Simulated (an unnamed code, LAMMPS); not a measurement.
# Ionic liquid ethylammonium Br- with Li salt at 300 K (174 atoms): cost and accuracy of settings, part 2 of 4

One fixed geometry of ionic liquid ethylammonium Br- with Li salt at 300 K (174 atoms) is solved on a ladder of settings. A setting counts as converged where the r.m.s. difference of forces stays under 1 % of the r.m.s. force.

unnamed code; Kohn-Sham DFT, PBE+D4, PAW (set soft_2), plane waves.

The cell: 28 C, 14 N, 112 H, 17 Br and 3 Li. The network of contacts between molecules at the start is that of the classical potential that made the cell. The density was typed from a rule of thumb and may lie off the real one at this temperature. The Brillouin zone is sampled at Γ only, in a cell whose shortest periodic width is 13 Å.

So far. Step 4 (Functional RPBE+D4): Forces differ from the reference by 76 meV/Å r.m.s., 9.2 % of their size; the pressure by +0.22 GPa and the gap by +0.17 eV. The program warns that the dispersion model switches parameters near this geometry, so part of the change in forces and pressure may be an artefact.

**5. Support functions low**

The cell is solved in localised support functions.

This step: Kohn-Sham DFT, PBE+D4, PAW (set soft_2), localised support functions (low) (unnamed code).

input.yaml

```yaml
crystal:
  lattice:
    - [12.73676, 0.0, 0.0]
    - [0.0, 12.73676, 0.0]
    - [0.0, 0.0, 12.73676]
  atoms:
    [... the 174 atom lines of step 3 ...]
kpoints:
  mp_grid: { grid: [1, 1, 1] }
hamiltonian:
  xc: pbe
  dispersion: d4
scf:
  occupations: { method: fixed }
  eigensolver: { kind: { support_functions: { accuracy: low } } }
  max_iter: 150
output:
  forces: true
  stress: true
  populations: true
  dos:
    method: { smearing: { sigma: 0.08 } }
    de: 0.1
    projected: { site_lists: { Br: [Br], C: [C], H: [H], Li: [Li], "N": ["N"] } }
  eigenvalues: true
```

Run with:

```console
$ dft run input.yaml --threads 8 --pin off --max-ram 15872MiB --backend cpu --events-out ev --progress --plain --runs-dir out
```

Numbers of over 12 decimals in the logs are rounded to 6 here.

What it wrote:

```text
Warning: scf.eigensolver.kind.support_functions: disabling space-group detection — the functions' gradient is summed over unrotated k-points, so no spatial operation reduces the k-mesh or symmetrises the density; time reversal is kept, so that k and −k are solved as one point where they differ and the mesh holds both, and exact exchange and, on two spinor components, a DFT+U term hold to it where the run has them: [...]
settings of this run that can trade accuracy for cost: scf.eigensolver.kind.support_functions; scf.eigensolver.kind.support_functions.accuracy: low [...]
[...]
Crystal: 174 atoms, lattice volume = 2066.222 Å³
Basis set: ecut = 420 eV, 40339 PW (Γ), exchange–correlation on 180×180×180 points (8 copies of the dense FFT grid, shifted against one another)
Bands: 254, of which v1, the nominal top of the filled ones, is band 211 counted from 1 (210 counted from 0)
Symmetry: 1 space group operations
k-points: 1
[...]
SCF iter   1: F=—  HF=-62183.864603 eV  |F-HF|=—  |Δ(HF+E_count)|=         —  Δρ=8.53e-2  dr2=1.83e2  ethr=1.00e-1
[...]
SCF iter  10: F=—  HF=-62171.747182 eV  |F-HF|=—  |Δ(HF+E_count)|=   7.84e-3  Δρ=4.32e-5  dr2=4.55e-5  ethr=4.49e-8  κ⁻¹=3.9e-6(r=7)
SCF iter  11: F=-62171.752738 eV  HF=-62171.752737 eV  |F-HF|=1.49e-6  |Δ(HF+E_count)|=   5.55e-3  Δρ=9.90e-6  dr2=3.27e-6  ethr=1.08e-8
[...]
SCF 1 converged in 11 iterations: F = -62171.810602 eV  dr2 = 3.27e-6
[...]
output.dos: on the support functions the solved levels are converged up to 5.739 eV from the Fermi level, so that the curves end at 5.216 eV, below the run's highest bands: a larger scf.n_extra_bands or scf.max_iter (beside forces or a stress its default or more) can extend them
SCF converged after 11 iterations
Stability not checked: this state was not tested for a lower state beside it, because the mixer in use, unlike msr1, does not test its closes by its own steps (another_mixer; see scf.mixing.algorithm and scf.lower_state_search)
Free energy (F): -62171.810602 eV
[...]
Internal energy: -62171.810602 eV  (E = F + TS)
E sigma→0 (E₀):  -62171.810602 eV
Fermi energy:    0.017642 eV
[...]
Σ components = -62171.810602   (vs F -62171.810602, Δ=0.00e0)
--- Forces (eV/Å), atoms counted from 1 ---
  atom   1  C     -1.20612107    -1.80200974     0.20105967
  atom   2  C     -2.48220131    -0.61678683    -1.17421077
  atom   3  N      1.06525567     0.65682705     1.55184923
  atom   4  H      0.88788741     0.98422855    -1.04972097
[...]
atom 174  Li     0.02898261     0.26472230    -0.28091919
  max |Σ_I F_I| component: 1.18e-2 eV/Å
--- Stress (GPa, compression-positive) ---
        0.278193      -0.244286       0.285511
       -0.244281       0.485471       0.069820
        0.285513       0.069828       0.599693
  P = ⅓ Tr σ = 0.4545 GPa (4.545 kbar)
--- Band table (eV) ---
[...]
--- Löwdin populations: 174 sites ---
  site symbol       q [e]
     0      C      4.4707
     1      C      4.1542
     2      N      5.3213
[...]
173     Li      2.3677
  spilling = 0.011780 (of n_electrons = 422.000000)
[...]
```

It took 50 s on 8 threads of AMD EPYC 9R14 (Zen 4), shared host; peak memory 2.5 GiB; 6.1 min of CPU time.

The program notes that the band table was not solved further than the SCF left it and it switched symmetry off.

Keys that differ from the reference: support_functions.accuracy = "low" and scf.max_iter = 150.

Forces differ from the reference by 7.1 meV/Å r.m.s., 0.86 % of their size, within a tolerance of 1 %; the energy by -3.4 meV/atom and the pressure by -0.021 GPa. It took 50 s and 11 cycles; the reference's time can't be set against it, since the two runs asked for unlike analyses.

**6. Cutoff 600 eV**

The basis is enlarged, to see how much basis error the reference still holds. It goes from 420 to 600 eV.

This step: Kohn-Sham DFT, PBE+D4, PAW (set soft_2), plane waves (unnamed code).

input.yaml, the sections that differ from step 5:

```yaml
scf:
  occupations: { method: fixed }
output:
  forces: true
  stress: true
  populations: true
  dos:
    method: { smearing: { sigma: 0.15 } }
    de: 0.1
    projected: { site_lists: { Br: [Br], C: [C], H: [H], Li: [Li], "N": ["N"] } }
  eigenvalues: true
basis:
  ecutwfc: "600 eV"
# crystal, kpoints, hamiltonian: as in step 5
```

What it wrote:

```text
[...]
Crystal: 174 atoms, lattice volume = 2066.222 Å³
Basis set: ecut = 600 eV, 68891 PW (Γ), exchange–correlation on 216×216×216 points (8 copies of the dense FFT grid, shifted against one another)
Bands: 385, of which v1, the nominal top of the filled ones, is band 211 counted from 1 (210 counted from 0)
Symmetry: 1 space group operations
[...]
k-points: 1
[...]
SCF iter   1: F=—  HF=-62171.829854 eV  |F-HF|=—  |Δ(HF+E_count)|=         —  Δρ=3.34e-3  dr2=4.38e-1  ethr=1.77e-3  ⟨swp⟩=5.0  Hψ=1406  notcnv=0  defer=170
[...]
SCF iter   8: F=—  HF=-62171.703722 eV  |F-HF|=—  |Δ(HF+E_count)|=   1.15e-6  Δρ=2.33e-6  dr2=1.30e-7  ethr=2.87e-10  ⟨swp⟩=3.0  Hψ=429  notcnv=0  defer=172
SCF iter   9: F=-62171.703722 eV  HF=-62171.703722 eV  |F-HF|=9.63e-9  |Δ(HF+E_count)|=   9.34e-8  Δρ=6.86e-7  dr2=1.11e-8  ethr=2.37e-11  ⟨swp⟩=19.0  Hψ=3169  notcnv=0
[...]
SCF 1 converged in 9 iterations: F = -62171.703722 eV  dr2 = 1.11e-8
[...]
SCF converged after 9 iterations
Free energy (F): -62171.703722 eV
[...]
Internal energy: -62171.703722 eV  (E = F + TS)
E sigma→0 (E₀):  -62171.703722 eV
Fermi energy:    0.017357 eV
[...]
Σ components = -62171.703722   (vs F -62171.703722, Δ=0.00e0)
--- Forces (eV/Å), atoms counted from 1 ---
  atom   1  C     -1.20547006    -1.80091509     0.20083664
  atom   2  C     -2.48141365    -0.61687395    -1.17349237
  atom   3  N      1.06255923     0.65846640     1.55277733
  atom   4  H      0.88929062     0.98437476    -1.05036319
[...]
atom 174  Li     0.02924015     0.26478471    -0.28140760
  max |Σ_I F_I| component: 6.51e-5 eV/Å
--- Stress (GPa, compression-positive) ---
        0.272458      -0.244714       0.285911
       -0.244714       0.480438       0.069690
        0.285911       0.069689       0.593483
  P = ⅓ Tr σ = 0.4488 GPa (4.488 kbar)
--- Band table (eV) ---
[...]
--- Löwdin populations: 174 sites ---
  site symbol       q [e]
     0      C      4.4706
     1      C      4.1542
     2      N      5.3212
[...]
173     Li      2.3678
  spilling = 0.011774 (of n_electrons = 422.000000)
```

Run time: 19 s. Hardware: 8 threads; peak memory 4.3 GiB; 2.2 min of CPU time.

Forces differ from the reference by 5.8 meV/Å r.m.s., 0.70 % of their size, within a tolerance of 1 %; the energy by -2.8 meV/atom and the pressure by -0.027 GPa. It took 19 s and 9 cycles; the reference's time can't be set against it, since the two runs asked for unlike analyses.

**7. Charge -1 (smearing 0.025 eV, spin polarised)**

One electron is added with the atoms held, which probes the frontier levels; spin is allowed. Besides, the occupations change to fermi-dirac smearing of 0.025 eV.

input.yaml, the sections that differ from step 6:

```yaml
total_charge: -1
scf:
  occupations: { method: fermi_dirac, width: 0.025 }
  lower_state_search: "off"
output:
  forces: true
  stress: true
  populations: intrinsic
  dos:
    method: { smearing: { sigma: 0.1 } }
    de: 0.1
    projected: { site_lists: { Br: [Br], C: [C], H: [H], Li: [Li], "N": ["N"] } }
  eigenvalues: true
  write_density: true
  write_potential: true
  volumetric_format: npy
magnetization:
  spin_polarized: true
# crystal, kpoints, hamiltonian: as in step 6
# basis: removed
```

What it wrote:

```text
[...]
Crystal: 174 atoms, lattice volume = 2066.222 Å³
Basis set: ecut = 420 eV, 40339 PW (Γ), exchange–correlation on 180×180×180 points (8 copies of the dense FFT grid, shifted against one another)
Bands: 386, of which v1, the nominal top of the filled ones, is band 212 counted from 1 (211 counted from 0)
Symmetry: 1 space group operations
[...]
k-points: 1
[...]
SCF iter   1: F=—  HF=-62234.280297 eV  |F-HF|=—  |Δ(HF+E_count)|=         —  Δρ=4.72e-2 (↑4.72e-2 ↓4.72e-2)  dr2=2.04e2  dr2_m=0.00e0  M=0.000 μB ∫|m|=0.000 μB  β_m=0.30  ethr=3.10e-3  ⟨swp⟩=7.0  Hψ=1853  notcnv=0  defer=105
[...]
spin=Collinear: Resta preconditioning applied to the charge; magnetization (m = ρ↑ − ρ↓) channel mixes plain (no charge-response kernel on spin).
SCF iter   2: F=—  HF=-62190.067861 eV  |F-HF|=—  |Δ(HF+E_count)|=    4.42e1  Δρ=2.97e-2 (↑2.97e-2 ↓2.97e-2)  dr2=7.04e1  dr2_m=0.00e0  M=0.000 μB ∫|m|=0.000 μB  β_m=0.50  ethr=3.10e-3  ⟨swp⟩=3.0  Hψ=671  notcnv=0  defer=165
SCF iter   3: F=—  HF=-62167.952077 eV  |F-HF|=—  |Δ(HF+E_count)|=    2.21e1  Δρ=7.08e-3 (↑7.08e-3 ↓7.08e-3)  dr2=2.76e0  dr2_m=0.00e0  M=0.000 μB ∫|m|=0.000 μB  β_m=0.62  ethr=3.10e-3  ⟨swp⟩=3.0  Hψ=669  notcnv=0  defer=166
[...]
SCF iter  11: F=—  HF=-62167.654658 eV  |F-HF|=—  |Δ(HF+E_count)|=   9.01e-7  Δρ=2.48e-6 (↑2.48e-6 ↓2.48e-6)  dr2=5.29e-7  dr2_m=0.00e0  M=0.000 μB ∫|m|=0.000 μB  β_m=0.83  ethr=3.28e-9  ⟨swp⟩=3.0  Hψ=430  notcnv=0  defer=166
SCF iter  12: F=-62167.654659 eV  HF=-62167.654659 eV  |F-HF|=1.42e-8  |Δ(HF+E_count)|=   7.53e-7  Δρ=9.39e-7 (↑9.39e-7 ↓9.39e-7)  dr2=8.66e-8  dr2_m=0.00e0  M=0.000 μB ∫|m|=0.000 μB  ethr=2.36e-11  ⟨swp⟩=23.0  Hψ=3770  notcnv=0
[...]
SCF 1 converged in 12 iterations: F = -62167.654659 eV  dr2 = 8.66e-8
[...]
SCF converged after 12 iterations
Magnetization: 0.0000 μB (211.5000 up, 211.5000 down)
Absolute magnetization: 0.0000 μB (∫|ρ↑−ρ↓|)
[...]
Per-site moments (μB) at R_I (Å): [(0.0, 0.441083), (0.0, 0.447291), (0.0, 0.422413), (0.0, 0.441083), (0.0, 0.458232), (0.0, 0.460419), (0.0, 0.465302), (0.0, 0.447291), [...]
Free energy (F): -62167.654659 eV
[...]
Internal energy: -62167.620002 eV  (E = F + TS)
E sigma→0 (E₀):  -62167.637330 eV
Entropy (-TS):   -0.034657 eV (-0.199 meV/atom)
Fermi energy:    3.651757 eV
[...]
Σ components = -62167.654659   (vs F -62167.654659, Δ=0.00e0)
--- Forces (eV/Å), atoms counted from 1 ---
  atom   1  C     -1.19605570    -1.79627477     0.21741659
  atom   2  C     -2.46182938    -0.63829513    -1.17774828
  atom   3  N      0.96379753     0.64882543     1.55198283
  atom   4  H      0.87899224     0.98401996    -1.04993554
[...]
atom 174  Li     0.01763152     0.27077635    -0.27411304
  max |Σ_I F_I| component: 7.20e-5 eV/Å
--- Stress (GPa, compression-positive) ---
        0.372309      -0.245183       0.263686
       -0.245184       0.598767       0.073887
        0.263686       0.073887       0.715278
  P = ⅓ Tr σ = 0.5621 GPa (5.621 kbar)
--- Band table (eV) ---
[...]
--- intrinsic populations: 174 sites ---
  site symbol       q [e]    m [muB]
     0      C      4.5418     0.0000
     1      C      4.2209     0.0000
     2      N      5.4159     0.0000
[...]
173     Li      2.4113     0.0000
  spilling = -0.000000 (of n_electrons = 423.000000)
```

Elapsed: 16 s, on 8 threads; peak memory 4.1 GiB.

The program notes that spin was on with no starting moments.

Keys that differ from the reference: magnetization.spin_polarized = true, scf.lower_state_search = "off", scf.occupations.method = "fermi_dirac", scf.occupations.width = 0.025 and total_charge = -1.

Forces differ from the reference by 25 meV/Å r.m.s., 3.1 % of their size. It took 1.3 times the reference's time (shared host, so rough). The charged cell sits on a uniform background, and 2 levels, counted over both spins, are partly filled, with a moment of 0.00 μB; smearing, self-interaction or a start without moments can each leave the charge so.

Numbers from this run:

- free energy: -62167.6547 eV
- free energy per atom: -357.2854 eV/atom
- SCF cycles: 12
- pressure: 0.5621 GPa
- r.m.s. force component: 0.8264 eV/Å
- longest force: 4.98 eV/Å
- Fermi energy: 3.652 eV
- levels partly filled by over 2 per cent: 2

Length of the force by element:

```
element  coordination  atoms  mean length of the force (eV/Å)  spread  least   most
     Br           all     17                            0.254  0.0744  0.102  0.350
      C           all     28                             1.87   0.790  0.398   3.76
      H           all    112                             1.04   0.688  0.107   4.98
     Li           all      3                            0.418  0.0687  0.355  0.514
      N           all     14                             1.96   0.914  0.422   3.65
```

Intrinsic-atomic-orbital charges by element:

```
element  coordination  atoms  mean charge (e)  spread   least    most
     Br           all     17           -0.730  0.0383  -0.819  -0.670
      C           all     28           -0.375   0.157  -0.563  -0.205
      H           all    112            0.233  0.0665   0.150   0.348
     Li           all      3            0.591  0.0064   0.584   0.599
      N           all     14           -0.430  0.0134  -0.459  -0.416
```

States in the cell by windows of 1 eV, zero at the Fermi level; the larger projections on atomic orbitals stand beside the total:

```
from (eV)  to (eV)  total up  total down   H s   C p  Br p  N p
      -10       -9      13.1        13.1   8.6  14.3   0.1  2.7
       -9       -8      17.9        17.9  10.5  21.9   0.3  2.4
       -8       -7      22.0        22.0  16.9  24.8   0.5  1.2
       -7       -6       2.1         2.1   1.8   2.2   0.0  0.0
       -6       -5       9.2         9.2   0.4   0.2  16.6  0.3
       -5       -4      37.8        37.8   1.0   0.7  71.9  1.0
       -4       -3       4.0         4.0   0.0   0.0   7.8  0.0
       -3       -1       0.0         0.0   0.0   0.0   0.0  0.0
       -1        0       0.5         0.5   0.5   0.1   0.0  0.0
        0        1       4.9         4.9   4.2   0.8   0.2  0.2
        1        2      16.6        16.6  12.3   3.0   0.7  0.9
        2        3      25.1        25.1  16.1   5.0   0.7  2.5
        3        4      30.7        30.7  17.9   6.6   0.7  3.9
        4        5      33.6        33.6  16.9   8.7   0.8  4.2
```

Between -26 and -10 eV lie 204 more states.

The levels nearest the highest filled one (over half full), pooled over k-points and spins:

```
level less the highest filled one (eV)  occupation
                                -0.295           1
                                -0.295           1
                                -0.185           1
                                -0.185           1
                                     0           1
                                     0           1
                                  3.66         0.5
                                  3.66         0.5
                                  4.32           0
                                  4.32           0
                                  4.40           0
                                  4.40           0
```

Electrostatic potential energy in the ab plane at fractional z = 0.054, with atoms of N and H and C and Br and Li within 0.2 Å of it. With pseudopotentials it is smooth inside the atoms' cores, unlike the true potential.

Ten even steps from '0' (-32 eV) to '9' (6 eV), each cell a mean:
```
999977899999889998437899999999998899
999821688876348998658999999999999999
999977788411589999999999999999999999
999999888300589999999999999999986789
999999999867899999999999999999510038
999999999999999999999999999998200007
999998899999999999999999999999610148
999873357789999999999999999999987899
999830004489999999989999999999999999
999861148899999999725899999999999999
999971289999999998746899999999999888
899986799999999999888899999999987337
899999999999999988888899999998863027
899999999999999866776478999988710037
899999999999999878885268999998731126
899999999999999999998889999999887745
999999999999999999999999999999999888
999999998756899999999999999999999999
999999987301689999999999999988999999
999999998534789999999999999877899999
999999999888999999999999999988899999
999999999999999999999999999999988899
999999999999999999999999999999884589
999999999999999999888999999999884589
```
Columns run along a (12.7 Å; values clipped at the 3rd and 97th percentile), rows up along b (12.7 Å). Atoms in or near the plane, at fractional coordinates: N at (0.90, 0.42), H at (0.94, 0.49), C at (0.17, 0.63), H at (0.15, 0.55), H at (0.59, 0.40), H at (0.14, 0.93), Br at (0.90, 0.77), Li at (0.29, 0.21).

Valence density in the ab plane at fractional z = 0.054, with atoms of N and H and C and Br and Li within 0.2 Å of it. It is the smooth field of the valence electrons, not physical close to the nuclei.

Values in e/Å³, 13 rows by 16 columns, each cell a mean:
```
0.0 0.2 0.6 0.2 0.2 0.5 0.1 0.1 0.4 0.1 0.0 0.0 0.0 0.0 0.1 0.0
0.0 0.1 0.4 0.4 1.2 1.0 0.1 0.0 0.0 0.0 0.0 0.0 0.0 0.1 0.2 0.1
0.1 0.0 0.0 0.1 0.6 0.4 0.0 0.0 0.0 0.0 0.0 0.0 0.1 0.7 0.8 0.7
0.1 0.1 0.2 0.2 0.1 0.0 0.0 0.0 0.0 0.0 0.0 0.0 0.1 0.6 0.8 0.6
0.0 0.3 1.5 1.3 0.4 0.0 0.0 0.0 0.2 0.1 0.0 0.0 0.0 0.1 0.1 0.1
0.0 0.2 1.3 0.5 0.1 0.0 0.0 0.1 1.0 0.5 0.0 0.0 0.0 0.0 0.0 0.0
0.0 0.0 0.2 0.1 0.0 0.1 0.1 0.1 0.3 0.2 0.0 0.0 0.1 0.2 1.0 0.8
0.1 0.0 0.0 0.0 0.1 0.3 0.2 0.4 0.5 0.7 0.1 0.0 0.1 0.6 2.9 1.1
0.1 0.0 0.0 0.0 0.1 0.1 0.1 0.0 0.1 0.1 0.0 0.0 0.0 0.1 0.4 0.5
0.1 0.2 0.1 0.0 0.8 0.2 0.0 0.0 0.0 0.0 0.0 0.0 0.0 0.0 0.0 0.0
0.1 0.2 0.1 0.1 2.0 0.5 0.1 0.1 0.0 0.0 0.0 0.0 0.2 0.2 0.0 0.0
0.0 0.0 0.0 0.0 0.0 0.1 0.1 0.1 0.0 0.0 0.0 0.1 0.2 0.1 0.1 0.0
0.0 0.0 0.0 0.0 0.0 0.0 0.0 0.1 0.1 0.0 0.0 0.1 0.0 0.1 0.5 0.1
```
Columns run along a (12.7 Å), rows up along b (12.7 Å). Atoms in or near the plane, at fractional coordinates: N at (0.90, 0.42), H at (0.94, 0.49), C at (0.17, 0.63), H at (0.15, 0.55), H at (0.59, 0.40), H at (0.14, 0.93), Br at (0.90, 0.77), Li at (0.29, 0.21).

[end of part 2 of 4]

[Logs are printed without paths, hosts, clocks, repeated set-up lines and the standing remarks that a program may print on its own settings, such as how far it seeks lower states.]

[Hosts, paths, dates, database ids (printed as entryN), source tags and the programs' standing remarks are cut or masked in the printed files.]
